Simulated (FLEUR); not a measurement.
# AlNi3: which magnetic order is lowest

A self-consistent run ends on one state, which hangs on the start. Several orders of AlNi3 are started in FLEUR and their energies compared.

Main program and level: FLEUR MaX-R8.1; LDA (VWN); all-electron FLAPW, Dirac cores, scalar-relativistic bands.

## 1. Starting point

The structure is cubic, space group Pm-3m (No. 221). Conventional cell: a = 3.523 Å, b = 3.523 Å, c = 3.523 Å, α = 90.00°, β = 90.00°, γ = 90.00°. Al has 12 Ni at 2.49 Å nearest. Ni has 4 Al at 2.49 Å and 8 Ni at 2.49 Å nearest. Farther neighbours are not listed.

The cell comes from a database of computed structures and need not be the stable phase.

## 2. Run 1 (ferro +++)

The parallel start is the test of whether parallel moments hold.

inpgen writes inp.xml from crystal.txt; cutoffs, mixing, functional, smearing and local orbitals are then set in the file. The k list default-1 (kpts.xml, not shown) is a Γ-centred 8×8×8 mesh; where the ranks do not divide the number of points, some are split in two of half the weight.

The input, inp.xml:

```
<?xml version="1.0" encoding="UTF-8" standalone="no"?>
<fleurInput fleurInputVersion="0.39">
   <comment>
      AlNi3
   </comment>
   <calculationSetup>
      <cutoffs Kmax="4.14" Gmax="12.4" GmaxXC="12.4" numbands="0"/>
      <scfLoop itmax="90" minDistance="0.00002" maxIterBroyd="15" imix="Anderson" alpha="0.05" precondParam="0.0" spinf="2.0" sdNocoIR="T"/>
      <coreElectrons ctail="T" frcor="F" kcrel="0" coretail_lmax="0"/>
      <xcFunctional name="vwn" relativisticCorrections="F"/>
      <magnetism jspins="2"/>
      <soc l_soc="F" theta="0.0" phi="0.0" spav="F"/>
      <expertModes spex="0" secvar="F"/>
      <geometryOptimization l_f="F" forcealpha="1.0" forcemix="BFGS" epsdisp="0.00001" epsforce="0.00001"/>
      <ldaU l_linMix="F" mixParam="0.05" spinf="1.0"/>
   </calculationSetup>
   <cell>
      <bzIntegration valenceElectrons="57.0" mode="hist" fermiSmearingEnergy="0.00293995">
         <kPointListSelection listName="default-1"/>
         <xi:include xmlns:xi="http://www.w3.org/2001/XInclude" href="kpts.xml"> </xi:include>
      </bzIntegration>
      <xi:include xmlns:xi="http://www.w3.org/2001/XInclude" href="sym.xml"> </xi:include>
      <bulkLattice scale="1.0">
         <bravaisMatrix>
            <row-1>    6.6576085554405022     0.0000000000000000     0.0000000000000000</row-1>
            <row-2>    0.0000000000000000     6.6576085554405022     0.0000000000000000</row-2>
            <row-3>    0.0000000000000000     0.0000000000000000     6.6576085554405022</row-3>
         </bravaisMatrix>
      </bulkLattice>
   </cell>
   <atomSpecies>
      <species name="Aluminum (Al)" element="Al" atomicNumber="13">
         <mtSphere radius="1.81" gridPoints="599" logIncrement="0.019"/>
         <atomicCutoffs lmax="8" lnonsphr="6"/>
         <electronConfig flipSpins="F">
            <coreConfig>(1s1/2) (2s1/2) (2p1/2) (2p3/2)</coreConfig>
            <valenceConfig>(3s1/2) (3p1/2) (3p3/2)</valenceConfig>
            <stateOccupation state="(3p1/2)" spinUp="0.166667" spinDown="0.166667"/>
            <stateOccupation state="(3p3/2)" spinUp="0.333333" spinDown="0.333333"/>
         </electronConfig>
         <energyParameters s="3" p="3" d="3" f="4"/>
      </species>
      <species name="Nickel (Ni1.001" element="Ni" atomicNumber="28">
         <mtSphere radius="2.29" gridPoints="757" logIncrement="0.016"/>
         <atomicCutoffs lmax="8" lnonsphr="6"/>
         <electronConfig flipSpins="F">
            <coreConfig>(1s1/2) (2s1/2) (2p1/2) (2p3/2)</coreConfig>
            <valenceConfig>(3s1/2) (3p1/2) (3p3/2) (4s1/2) (3d3/2) (3d5/2)</valenceConfig>
            <stateOccupation state="(3d3/2)" spinUp="1.6" spinDown="1.6"/>
            <stateOccupation state="(3d5/2)" spinUp="2.9005" spinDown="1.8995"/>
         </electronConfig>
         <energyParameters s="4" p="4" d="3" f="4"/>
         <lo type="SCLO" l="0" n="3" eDeriv="0"/>
         <lo type="SCLO" l="1" n="3" eDeriv="0"/>
      </species>
   </atomSpecies>
   <atomGroups>
      <atomGroup species="Aluminum (Al)">
         <relPos label="                   1">.0000000000 .0000000000 .0000000000</relPos>
         <force calculate="T" relaxXYZ="TTT"/>
      </atomGroup>
      <atomGroup species="Nickel (Ni1.001">
         <relPos label="                   2">.0000000000 1.000/2.000 1.000/2.000</relPos>
         <relPos label="                   3">1.000/2.000 .0000000000 1.000/2.000</relPos>
         <relPos label="                   4">1.000/2.000 1.000/2.000 .0000000000</relPos>
         <force calculate="T" relaxXYZ="TTT"/>
      </atomGroup>
   </atomGroups>
   <output dos="F" band="F" slice="F">
      <bandDOS minEnergy="-.5*Htr" maxEnergy="0.5*Htr" sigma="0.015" storeEVData="T"/>
      <plotting iplot="0" polar="F">
         <plot TwoD="T" vec1="  1.0  0.0  0.0" vec2="  0.0  1.0  0.0" vec3="  0.0  0.0  1.0" zero="  0.0  0.0  0.0" file="plot"/>
      </plotting>
      <moessbauerParams electricFieldGradient="F" isomerShift="F" coreHyperfine="F" valenceHyperfine="F"/>
   </output>
</fleurInput>
```

The input, crystal.txt:

```
AlNi3
&input film=F cartesian=F /
3.52305472670  0.00000000000  0.00000000000
0.00000000000  3.52305472670  0.00000000000
0.00000000000  0.00000000000  3.52305472670
1.8897261246
1.0 1.0 1.0

4
13 0.00000000000  0.00000000000  0.00000000000
28 0.00000000000  0.50000000000  0.50000000000 : 1.001
28 0.50000000000  0.00000000000  0.50000000000 : 1.001
28 0.50000000000  0.50000000000  0.00000000000 : 1.001

&kpt div1=8 div2=8 div3=8 gamma=T /
```

The run is started by

```bash
$ OMP_NUM_THREADS=1 inpgen -f crystal.txt > inpgen.log  # inp.xml is then edited as shown
$ OMP_NUM_THREADS=1 mpirun -n 4 fleur_MPI > fleur.log
```

Log:

```text
Welcome to FLEUR        (www.flapw.de)
      MaX-Release 8.1          (www.max-centre.eu)

 ========== k-point set info ==========
 Selected k-point list: default-1
 k-point list type: mesh
 0 x 0 x 0
 Number of k points: 36

 ------------Calculation Setup---------------------------
 Number of MPI-tasks      :            4
 Number of PE/node        :            4
 Number of OMP-threads    :            1
 k-points in parallel     :            4
 pe's per k-point         :            1
 No of k-point loops      :            9
 Eigenvalue solver        :       lapack
 Number of basis functions:          389
 Approximate size of matrices (H+S) per k-point:         0.002 GB
 --------------------------------------------------------
 Iteration:     1   Distance:      22.53475255 me/bohr^3
 Iteration:     2   Distance:      21.10635887 me/bohr^3
 Iteration:     3   Distance:      15.70893603 me/bohr^3
 Iteration:     4   Distance:       4.05259147 me/bohr^3
 Iteration:     5   Distance:       3.73272695 me/bohr^3
 Iteration:     6   Distance:       2.57163584 me/bohr^3
 Iteration:     7   Distance:       2.77086987 me/bohr^3
 Iteration:     8   Distance:       1.77876903 me/bohr^3
 Iteration:     9   Distance:       1.53732563 me/bohr^3
 Iteration:    10   Distance:       0.99111628 me/bohr^3
[... 17 iterations left out ...]
 Iteration:    28   Distance:       0.00351152 me/bohr^3
 Iteration:    29   Distance:       0.00239846 me/bohr^3
 Iteration:    30   Distance:       0.00239337 me/bohr^3
 Iteration:    31   Distance:       0.00234771 me/bohr^3
 Iteration:    32   Distance:       0.00210336 me/bohr^3
 Iteration:    33   Distance:       0.00098688 me/bohr^3
 Iteration:    34   Distance:       0.00024499 me/bohr^3
 Iteration:    35   Distance:       0.00021866 me/bohr^3
 Iteration:    36   Distance:       0.00005194 me/bohr^3
 Iteration:    37   Distance:       0.00001043 me/bohr^3

 ********************************************************************
 Run finished successfully
 Stop message:
   all done
 ********************************************************************

--- out.xml (last complete iteration) ---
<iteration numberForCurrentRun="   37" overallNumber="   37">
         <energyParameters units="Htr">
            <atomicEP atomType="1" spin="1" branch="3s" branchLowest="-3.36" branchHighest="2.80" value="-0.0101835371"/>
            <atomicEP atomType="1" spin="1" branch="3p" branchLowest="-1.95" branchHighest="3.17" value="0.1244975448"/>
            <atomicEP atomType="1" spin="1" branch="3d" branchLowest="-9.99" branchHighest="3.07" value="0.2891269759"/>
            <atomicEP atomType="1" spin="1" branch="4f" branchLowest="-9.99" branchHighest="5.99" value="0.4520479010"/>
            <atomicEP atomType="2" spin="1" branch="4s" branchLowest="-3.40" branchHighest="1.69" value="0.1969698508"/>
            <atomicEP atomType="2" spin="1" branch="4p" branchLowest="-1.96" branchHighest="2.28" value="0.3394526558"/>
            <atomicEP atomType="2" spin="1" branch="3d" branchLowest="-9.99" branchHighest="0.39" value="0.2842037051"/>
            <atomicEP atomType="2" spin="1" branch="4f" branchLowest="-9.99" branchHighest="3.65" value="0.6609893740"/>
            <loAtomicEP atomType="2" spin="1" branch="3s" branchLowest="-35.34" branchHighest="-3.40" value="-3.4057263639"/>
            <loAtomicEP atomType="2" spin="1" branch="3p" branchLowest="-30.36" branchHighest="-1.96" value="-1.9671063369"/>
            <atomicEP atomType="1" spin="2" branch="3s" branchLowest="-3.36" branchHighest="2.80" value="-0.0101835454"/>
            <atomicEP atomType="1" spin="2" branch="3p" branchLowest="-1.95" branchHighest="3.17" value="0.1244975364"/>
            <atomicEP atomType="1" spin="2" branch="3d" branchLowest="-9.99" branchHighest="3.07" value="0.2891269674"/>
            <atomicEP atomType="1" spin="2" branch="4f" branchLowest="-9.99" branchHighest="5.99" value="0.4520478925"/>
            <atomicEP atomType="2" spin="2" branch="4s" branchLowest="-3.40" branchHighest="1.69" value="0.1969698393"/>
            <atomicEP atomType="2" spin="2" branch="4p" branchLowest="-1.96" branchHighest="2.28" value="0.3394526475"/>
            <atomicEP atomType="2" spin="2" branch="3d" branchLowest="-9.99" branchHighest="0.39" value="0.2842036348"/>
            <atomicEP atomType="2" spin="2" branch="4f" branchLowest="-9.99" branchHighest="3.65" value="0.6609893679"/>
            <loAtomicEP atomType="2" spin="2" branch="3s" branchLowest="-35.34" branchHighest="-3.40" value="-3.4057264577"/>
            <loAtomicEP atomType="2" spin="2" branch="3p" branchLowest="-30.36" branchHighest="-1.96" value="-1.9671064278"/>
         </energyParameters>
         <bandgap value="0.0106335770" units="eV"/>
         <sumValenceSingleParticleEnergies value="-47.2713297113" units="Htr"/>
         <FermiEnergy value="0.3477584602" units="Htr"/>
         <valenceDensity>
            <mtCharges spin="1">
               <mtCharge atomType="1" total="0.3452882" s="0.1581543" p="0.1517755" d="0.0322470" f="0.0026771"/>
               <mtCharge atomType="2" total="8.6268702" s="1.2278573" p="3.2254531" d="4.1581999" f="0.0119518"/>
            </mtCharges>
            <mtCharges spin="2">
               <mtCharge atomType="1" total="0.3452881" s="0.1581543" p="0.1517755" d="0.0322470" f="0.0026771"/>
               <mtCharge atomType="2" total="8.6268722" s="1.2278573" p="3.2254530" d="4.1582020" f="0.0119518"/>
            </mtCharges>
            <spinDependentCharge spin="1" total="28.4999971" interstitial="2.2740984" mtSpheres="26.2258987"/>
            <spinDependentCharge spin="2" total="28.5000029" interstitial="2.2740981" mtSpheres="26.2259048"/>
            <totalCharge value="57.0000000000"/>
         </valenceDensity>
         <coreStates atomType="     1" atomicNumber=" 13" spin="1" kinEnergy="    119.4809674930" eigValSum="    -64.0553182098" lostElectrons=" 0.014909">
            <state n="1" l="0" j="0.5" energy="-54.7007607134" weight="1.0000000000"/>
            <state n="2" l="0" j="0.5" energy="-3.3805877862" weight="1.0000000000"/>
            <state n="2" l="1" j="0.5" energy="-2.0021051442" weight="1.0000000000"/>
            <state n="2" l="1" j="1.5" energy="-1.9859322830" weight="2.0000000000"/>
         </coreStates>
         <coreStates atomType="     1" atomicNumber=" 13" spin="2" kinEnergy="    119.4809674751" eigValSum="    -64.0553182103" lostElectrons=" 0.014909">
            <state n="1" l="0" j="0.5" energy="-54.7007607134" weight="1.0000000000"/>
            <state n="2" l="0" j="0.5" energy="-3.3805877863" weight="1.0000000000"/>
            <state n="2" l="1" j="0.5" energy="-2.0021051443" weight="1.0000000000"/>
            <state n="2" l="1" j="1.5" energy="-1.9859322832" weight="2.0000000000"/>
         </coreStates>
         <coreStates atomType="     2" atomicNumber=" 28" spin="1" kinEnergy="    675.3607875920" eigValSum="   -426.8750270149" lostElectrons=" 0.000000">
            <state n="1" l="0" j="0.5" energy="-300.4467657767" weight="1.0000000000"/>
            <state n="2" l="0" j="0.5" energy="-35.3436566267" weight="1.0000000000"/>
            <state n="2" l="1" j="0.5" energy="-30.7889191560" weight="1.0000000000"/>
            <state n="2" l="1" j="1.5" energy="-30.1478427277" weight="2.0000000000"/>
         </coreStates>
         <coreStates atomType="     2" atomicNumber=" 28" spin="2" kinEnergy="    675.3607871515" eigValSum="   -426.8750271838" lostElectrons=" 0.000000">
            <state n="1" l="0" j="0.5" energy="-300.4467657772" weight="1.0000000000"/>
            <state n="2" l="0" j="0.5" energy="-35.3436566776" weight="1.0000000000"/>
            <state n="2" l="1" j="0.5" energy="-30.7889191944" weight="1.0000000000"/>
            <state n="2" l="1" j="1.5" energy="-30.1478427673" weight="2.0000000000"/>
         </coreStates>
         <allElectronCharges>
            <spinDependentCharge spin="1" total="48.4999971" interstitial="2.2888138" mtSpheres="46.2111833"/>
            <spinDependentCharge spin="2" total="48.5000029" interstitial="2.2888135" mtSpheres="46.2111894"/>
            <totalCharge value="96.9999999740"/>
         </allElectronCharges>
         <magneticMomentsInMTSpheres units="muBohr">
            <globalMagMoment atomType="1" vec="0.00000   0.00000   0.00000"/>
            <localMagMoment atomType="1" vec="0.00000   0.00000   0.00000"/>
            <globalMagMoment atomType="2" vec="0.00000   0.00000   0.00000"/>
            <localMagMoment atomType="2" vec="0.00000   0.00000   0.00000"/>
         </magneticMomentsInMTSpheres>
         <moessbauerParams unitsHFF="kG" unitsIS="e/bohr^3" unitsEFG="Htr/bohr^2">
         </moessbauerParams>
         <totalEnergy value="    -4797.2213488087" units="Htr">
            <sumOfEigenvalues value="    -2736.6321287277">
               <coreElectrons value="-2689.3607990164"/>
               <valenceElectrons value="-47.2713297113"/>
            </sumOfEigenvalues>
            <densityCoulombPotentialIntegral value="-7338.2351335200"/>
            <densityEffectivePotentialIntegral value="-7604.5692873178"/>
            <chargeDenXCDenIntegral value="-201.2194426446"/>
            <FockExchangeEnergyValence value="0.0000000000"/>
            <FockExchangeEnergyCore value="0.0000000000"/>
            <atomTypeDependentContributions atomType="1">
               <electronNucleiInteractionDifferentMTs value="284.4517323124"/>
               <MadelungTerm value="-8.8137868211"/>
            </atomTypeDependentContributions>
            <atomTypeDependentContributions atomType="2">
               <electronNucleiInteractionDifferentMTs value="5473.2326220097"/>
               <MadelungTerm value="-28.3233568509"/>
            </atomTypeDependentContributions>
            <tkbTimesEntropy value="0.0035767793"/>
            <freeEnergy value="-4797.2249255880"/>
            <extrapolationTo0K value="-4797.2231371984"/>
         </totalEnergy>
         <densityConvergence units="me/bohr^3">
            <chargeDensity spin="1" distance="0.0000052743"/>
            <chargeDensity spin="2" distance="0.0000075165"/>
            <overallChargeDensity distance="0.0000104275"/>
            <spinDensity distance="0.0000077395"/>
         </densityConvergence>
      </iteration>
```

Wall time 51 s (4 MPI ranks of Arm Neoverse V1, shared host); peak memory 0.21 GiB; 3.4 min of CPU time.

The spin moment in the muffin-tin sphere vanishes on all atoms.

Numbers from this step:

* free energy: -130539.1404 eV
* program's band gap on this mesh (in a metal only a level spacing): 0.01063 eV
* final state: non-magnetic

After 37 cycles the seed has died away: no moment is left.

(Part 1 of 3 ends here.)

[Logs and program files are shortened in this print: banners, set-up blocks, solver, clock and traceback lines can be left out without a mark of their own.]

[Logs are printed without paths, hosts, clocks, repeated set-up lines and the standing remarks that a program may print on its own settings, such as how far it seeks lower states.]

[Hosts, paths, dates, database ids (printed as entryN), source tags and the programs' standing remarks are cut or masked in the printed files.]

[Where a cell is said to come from a database of computed structures, the database is the Materials Project.]
